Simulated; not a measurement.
## From LDA to G0W0: Si5H4C5 (hydrogen-terminated (110) film, 5 layers)

How far does one-shot GW move the LDA gap of Si5H4C5 (hydrogen-terminated (110) film, 5 layers)?

Program: an electronic-structure code. Level of theory: LDA, then G0W0 on it, plane waves, PAW. Results are calculated unless marked as measured.

## 1. The starting structure

The cell holds 14 atoms: 5 Si, 5 C and 4 H. Cell: a = 3.083 Å, b = 4.360 Å, c = 40.300 Å, α = 90.0°, β = 90.0°, γ = 90.0°. It derives from SiC. Vacuum lies along c.

The structure was relaxed with LDA (ions only). The runs that relaxed it are not among those shown. The Coulomb interaction is cut off across the vacuum.

The logs state that the PAW files were generated under PBE.

## 2. The LDA band structure

Levels along a band path and on the mesh show where this functional puts the band edges.

This step: DFT, LDA, plane waves, PAW; PAW set soft_1.

input.yaml reads:

```yaml
crystal:
  lattice:
    - [3.082985566, 0.0, 0.0]
    - [0.0, 4.36, 0.0]
    - [0.0, 0.0, 40.3]
  atoms:
    - { symbol: Si, position: [1.0, 0.0036995783, 0.4246430221] }
    - { symbol: C, position: [1.0, 0.7498185438, 0.4621094715] }
    - { symbol: Si, position: [0.5, 0.5021716496, 0.4621514782] }
    - { symbol: C, position: [0.5, 0.2439109964, 0.4250771362] }
    - { symbol: Si, position: [0.0, 0.0017700295, 0.5] }
    - { symbol: C, position: [1.0, 0.7498185438, 0.5378905285] }
    - { symbol: Si, position: [0.5, 0.5021716496, 0.5378485218] }
    - { symbol: C, position: [0.5, 0.2505035906, 0.5] }
    - { symbol: Si, position: [1.0, 0.0036995783, 0.5753569779] }
    - { symbol: C, position: [0.5, 0.2439109964, 0.5749228638] }
    - { symbol: H, position: [1.0, 0.8081939934, 0.3937910554] }
    - { symbol: H, position: [0.5, 0.3881005136, 0.4024334518] }
    - { symbol: H, position: [1.0, 0.8081939934, 0.6062089446] }
    - { symbol: H, position: [0.5, 0.3881005136, 0.5975665482] }
  periodic: [true, true, false]
kpoints:
  mp_grid: { grid: [6, 4, 1] }
  band_path:
    path: [[0, 0, 0], [0.5, 0, 0], [0.5, 0.5, 0], [0, 0.5, 0], [0, 0, 0]]
    npoints: 10
hamiltonian:
  xc: lda
  pseudopotentials: { kind: paw, paw: { folder: soft_1 }, xc_functional: pbe }
scf:
  occupations: { method: fermi_dirac, width: 0.02 }
  n_extra_bands: 8
output:
  eigenvalues: true
  write_density: true
  write_potential: true
  elf: true
  volumetric_format: npy
```

On the command line:

```
> dft run input.yaml --threads 3 --pin off --max-ram 92160MiB --backend cuda --events-out ev --progress --plain --runs-dir out --devices 1 --max-vram 13GiB
```

Numbers of over 12 decimals in the logs are rounded to 6 here.

The program printed:

```text
scf.n_extra_bands = 8 over 22 filled bands (N_el = 44.0): the run solves 30 bands
GPUs: using 1 of 1 available (devices: 1).
Engine: dft, x86_64-unknown-linux-gnu
Pseudopotentials: kind: paw
Pseudopotential: Si, paw, valence charge 4, recommended cutoff 420 eV (normal), soft_1/Si.paw
Pseudopotential: C, paw, valence charge 4, recommended cutoff 420 eV (normal), soft_1/C.paw
Pseudopotential: H, paw, valence charge 1, recommended cutoff 420 eV (normal), soft_1/H.paw
Functional definition: SPW92
  exchange = slater_x
  correlation = pw_c
device memory: the entry about to start is reckoned to put 3.6 GiB on a device that reports 48.5 GiB free (of which the cap on the GPU budget leaves the run 13.0 GiB)
GPU FFT provider: cuFFT
GPU libraries: cuBLAS 13.8.2, cuFFT 12.4.0, cuSOLVER 12.3.4
Crystal: 14 atoms, lattice volume = 541.705 Å³
Basis set: ecut = 420 eV, 10551 PW (Γ)
Bands: 30, of which v1, the nominal top of the filled ones, is band 22 counted from 1 (21 counted from 0)
Symmetry: 4 space group operations
Space group: Pmm2 (ITA 25), of the structure as read, at distance tolerance 8.2e-5 Å
k-points: 12 of 24 (time reversal used)
Non-local potential: Si, projectors of the file, l = 0: 2, l = 1: 2, l = 2: 1
Non-local potential: C, projectors of the file, l = 0: 2, l = 1: 2, l = 2: 1
Non-local potential: H, projectors of the file, l = 0: 2, l = 1: 1
PAW form: soft (Blöchl's): semilocal exchange-correlation on the pseudo side does not see the compensation charge
PAW frozen core: Si, regenerated for the run's functional, and the local potential with it (the file was generated under x = pbe(κ = 0.804, μ = 0.219515), c = pbe(β = 0.066725))
PAW frozen core: C, regenerated for the run's functional, and the local potential with it (the file was generated under x = pbe(κ = 0.804, μ = 0.219515), c = pbe(β = 0.066725))
PAW one-centre angular grid: Si, 110 points (default); XC on 64 Gauss nodes
PAW one-centre angular grid: C, 110 points (default); XC on 64 Gauss nodes
PAW one-centre angular grid: H, 110 points (default); XC on 64 Gauss nodes
Initial density: superposition of atomic densities (neutral atoms: chi_scale 0, normalization atom)
Initial wavefunctions: pseudopotential atomic-orbital guess
GPU buffer pool allocated for 194400 grid points (all kernels)
GPU transforms: local potential and band sums: pruned to the plane-wave sphere, on 24×30×270
Functional: x = slater, c = lda
SCF iter   1: F=—  HF=-4334.441297 eV  |F-HF|=—  |Δ(HF+E_count)|=         —  Δρ=7.09e-2  dr2=3.43e1  ethr=3.10e-3  ⟨swp⟩=16.9  Hψ=3509  notcnv=0
preconditioner: auto → Resta (q_TF=auto, 1.795 Å⁻¹)  ε∞=1.7  [insulator: Δε(μ)=3.998 eV  Ē_g=12.333 eV  σ=0.020 eV  W_gap=1.00  n_scr=48 (ndim 8)  ℏωp=10.6 eV  f_vac=0.712  D(μ)=0.00/eV (n_scr^D=0)  ε∞_Penn≈1.7  vacuum switching on, ρ_ref=1.1e-2 e/Å³]
SCF iter   2: F=—  HF=-4323.800618 eV  |F-HF|=—  |Δ(HF+E_count)|=    1.06e1  Δρ=2.30e-2  dr2=1.81e0  ethr=3.10e-3  ⟨swp⟩=6.8  Hψ=1365  notcnv=0  defer=36
SCF iter   3: F=—  HF=-4323.314280 eV  |F-HF|=—  |Δ(HF+E_count)|=   4.86e-1  Δρ=9.78e-3  dr2=3.84e-1  ethr=3.10e-3  ⟨swp⟩=3.9  Hψ=828  notcnv=0  defer=36
SCF iter   4: F=—  HF=-4323.267801 eV  |F-HF|=—  |Δ(HF+E_count)|=   4.65e-2  Δρ=4.33e-3  dr2=2.60e-1  ethr=8.73e-4  ⟨swp⟩=6.8  Hψ=887  notcnv=0  defer=45
SCF iter   5: F=—  HF=-4323.206841 eV  |F-HF|=—  |Δ(HF+E_count)|=   6.10e-2  Δρ=1.01e-3  dr2=1.53e-2  ethr=5.90e-4  ⟨swp⟩=4.8  Hψ=710  notcnv=0  defer=39
SCF iter   6: F=—  HF=-4323.207161 eV  |F-HF|=—  |Δ(HF+E_count)|=   3.20e-4  Δρ=3.46e-4  dr2=5.83e-4  ethr=3.49e-5  ⟨swp⟩=5.5  Hψ=1041  notcnv=0  defer=40
SCF iter   7: F=—  HF=-4323.207055 eV  |F-HF|=—  |Δ(HF+E_count)|=   1.05e-4  Δρ=1.16e-4  dr2=1.06e-4  ethr=1.32e-6  ⟨swp⟩=4.2  Hψ=1137  notcnv=0  defer=36
SCF iter   8: F=—  HF=-4323.207061 eV  |F-HF|=—  |Δ(HF+E_count)|=   5.65e-6  Δρ=2.82e-5  dr2=4.69e-6  ethr=2.41e-7  ⟨swp⟩=2.9  Hψ=811  notcnv=0  defer=36
SCF iter   9: F=—  HF=-4323.207039 eV  |F-HF|=—  |Δ(HF+E_count)|=   2.22e-5  Δρ=6.34e-6  dr2=2.63e-7  ethr=1.07e-8  ⟨swp⟩=3.0  Hψ=739  notcnv=0  defer=36
SCF iter  10: F=-4323.207039 eV  HF=-4323.207039 eV  |F-HF|=3.89e-9  |Δ(HF+E_count)|=   4.90e-8  Δρ=1.57e-6  dr2=1.52e-8  ethr=2.27e-10  ⟨swp⟩=28.2  Hψ=3079  notcnv=0
SCF 1 converged in 10 iterations: F = -4323.207039 eV  dr2 = 1.52e-8
  greatest PAW one-centre occupation: 0.644 electrons in one spin orbital (limit 2), on the C atom at site 9 (counted from 0), in its partial waves of l = 0
device memory: the entry about to start is reckoned to put 4.2 GiB on a device that reports 58.0 GiB free (of which the cap on the GPU budget leaves the run 13.0 GiB)
NSCF: frozen V_eff on 41 k-points
WARN: The output density's exchange-correlation potential varies sharply where the density is thin. Do not read a vacuum level from v_tot or v_xc, or from such a field of the output density. On a cell that repeats whose density bears no net charge and no dipole along the vacuum's axis use v_es (v_loc + v_h of the components); under efield.dipole_correction with no amplitude use v_es + v_field, which holds any externa [...]
SCF converged after 10 iterations
Free energy (F): -4323.207039 eV
Harris-Foulkes:  -4323.207039 eV  (|F-HF|=3.89e-9)
Internal energy: -4323.207039 eV  (E = F + TS)
E sigma→0 (E₀):  -4323.207039 eV
Fermi energy:    -4.330781 eV
--- Per-component energies (eV) ---
  E_band       = -485.449273
  E_kinetic    = 719.417008
  E_local      = -95302.972825  (includes V_loc(G=0)·N_el)
  E_nonlocal   = 239.819220
  E_hartree    = 47251.016555
  E_xc         = -557.651809
  E_vxc        = -586.866423  (∫ρ·V_xc dr)
  E_paw        = -2890.614650  (= ΣΔE_a)
  E_vpaw       = -56.869314  (= ΣTr[D̂ρ^β])
  E_aug_tail   = -0.003722  (compensation charges beyond the density's cutoff)
  E_ewald      = 46217.047367
  E_core_change = 0.735816  (= ΣΔE_core)
  E_smearing   = -0.000000  (= −TS)
  E_closure    = 0.000000  (closes the sum)
  Σ components = -4323.207039   (vs F -4323.207039, Δ=0.00e0)
--- Band table (eV; the first three rows and the last of 12) ---
  k-point 0: bands = [... 18 lower, -5.8747, -5.7843, -5.6722, -5.3389, -3.1859, -1.6698 (-1.6698°), -1.2721 (-1.2721°), -0.8132 (-0.8133°), ... 4 higher]
  k-point 1: bands = [... 18 lower, -6.0553, -5.9615, -5.9567, -5.9347, -2.5458, -1.1787 (-1.1787°), -0.8457 (-0.8457°), -0.4645 (-0.4645°), ... 4 higher]
  k-point 2: bands = [... 18 lower, -6.5740, -6.5656, -6.3543, -6.3312, -1.0627, -0.6925, -0.4578, -0.1477, ... 4 higher]
  k-point 11: bands = [... 18 lower, -7.1649, -6.8662, -6.7613, -6.7611, -0.4015, -0.2483, -0.1159, 0.2289, ... 4 higher]
  ° read free of the cell's end (the report's vacuum.weakly_bound_levels)
  °? not known for the slab's own: over its row's bound_up_to_ev there, or no deeper under its free states than its continued_xc_part_ev in size
```

It took 12 s on 1 × NVIDIA H100 80GB HBM3 (shared by 6 runs) with 3 threads of AMD EPYC 7R13 (Zen 3), shared host; peak memory 1.1 GiB; 12 s of CPU time.

The column dr2 measures how far the density is from self-consistency, as an energy; F and HF (Harris–Foulkes) agree once it is small.

Numbers from this step:

```
filled bands                    : 22
gap                             : 2.016 eV
valence top at                  : Γ
conduction bottom at            : X
least direct gap                : 2.153 eV
cell height                     : 40.3 Å
thickness between outer atoms   : 8.560 Å
ionisation potential (top face) : 5.339 eV
electron affinity (top face)    : 3.323 eV
```

Over mesh and path the gap is 2.016 eV, from k = Γ to k = (0.500, 0.000, 0.000). The least direct gap found is 2.153 eV, at k = Γ. The program's warnings for this run: xc potential rough in thin density.

Electronic bands along the path, in eV, zero at the top of the highest nominally filled band:

```tsv
point	band 19	band 20	band 21	band 22	band 23	band 24	band 25	band 26
Γ	-0.54	-0.45	-0.33	0.00	2.15	3.67	4.07	4.53
halfway	-2.04	-1.95	-1.49	-0.63	3.76	3.86	4.06	5.06
X	-2.97	-2.82	-1.85	-1.63	2.02	2.57	3.72	4.75
halfway	-2.33	-2.09	-1.80	-1.53	3.30	3.43	4.04	4.52
S	-1.83	-1.53	-1.42	-1.42	4.94	5.09	5.22	5.57
halfway	-1.48	-1.33	-1.26	-1.16	5.03	5.33	5.57	5.75
Y	-1.24	-1.23	-1.02	-0.99	4.28	4.65	4.88	5.19
halfway	-0.72	-0.62	-0.62	-0.60	2.79	4.16	4.49	4.87
Γ	-0.54	-0.45	-0.33	0.00	2.15	3.67	4.07	4.53
```

Electrostatic potential energy in the cb plane at fractional x = 0.000, with atoms of Si and C and H within 0.2 Å of it. With pseudopotentials it is smooth inside the atoms' cores, unlike the true potential.

Values in eV, 6 rows by 16 columns, each cell a mean:
```
  0   0   0   0   0   0  -8 -25 -31 -21 -23 -32 -21 -23 -32 -18
  0   0   0   0   0   0  -8 -10  -7 -36 -19  -7 -34 -22  -6 -15
  0   0   0   0   0   0  -1  -1  -1 -11  -5  -2 -10  -6  -1  -1
  0   0   0   0   0   0   0  -1  -2  -3  -3  -2  -3  -3  -2  -1
  0   0   0   0   0   0  -1  -7 -14  -4  -7 -14  -4  -7 -14  -3
  0   0   0   0   0   0  -1 -23 -30  -8 -22 -31  -9 -21 -31  -9
```
Columns run along c (16.0 Å, from fractional 0.23 to 0.62 of the cell; values clipped at the 3rd and 97th percentile), rows up along b (4.4 Å). Atoms in or near the plane, at fractional coordinates: Si at (0.42, 0.00), C at (0.46, 0.75), Si at (0.50, 0.00), C at (0.54, 0.75), Si at (0.58, 0.00), H at (0.39, 0.81), H at (0.61, 0.81).

ELF in the cb plane at fractional x = 0.000, with atoms of Si and C and H within 0.2 Å of it. It is the smooth field of the valence electrons, not physical close to the nuclei.

Ten even steps from '0' (0.00 × 1e-1) to '9' (10.00 × 1e-1), each cell a mean:
```
00000000000000147999997347877874368878853599
00000000000000269999999468855885489647974799
00000000000000169999998457611674377304864699
00000000000000026899984125645652146546631379
00000000000000001234320003577520014776410013
00000000000000000000000001244200002453100000
00000000000000000000000000011000000110000000
00000000000000000000001221000012210000122210
00000000000000000000023332100123331001233321
00000000000000000012222222211222222212222222
00000000000000013577763323655632325556423357
```
Columns run along c (16.0 Å, from fractional 0.22 to 0.61 of the cell), rows up along b (4.4 Å). Atoms in or near the plane, at fractional coordinates: Si at (0.42, 0.00), C at (0.46, 0.75), Si at (0.50, 0.00), C at (0.54, 0.75), Si at (0.58, 0.00), H at (0.39, 0.81), H at (0.61, 0.81).

[end of part 1 of 2]

[Paths, hosts, dates, memory and timing lines, banners, echoed tables and standing remarks are left out of the program output.]

[Logs are printed without paths, hosts, clocks, repeated set-up lines and the standing remarks that a program may print on its own settings, such as how far it seeks lower states.]

[Runs of the session that timed out or met a known fault of the program may be left out.]

[Cells called generated may have been cut or substituted from an entry of the Crystallography Open Database or the Materials Project.]

[Hosts, paths, dates, database ids (printed as entryN), source tags and the programs' standing remarks are cut or masked in the printed files.]
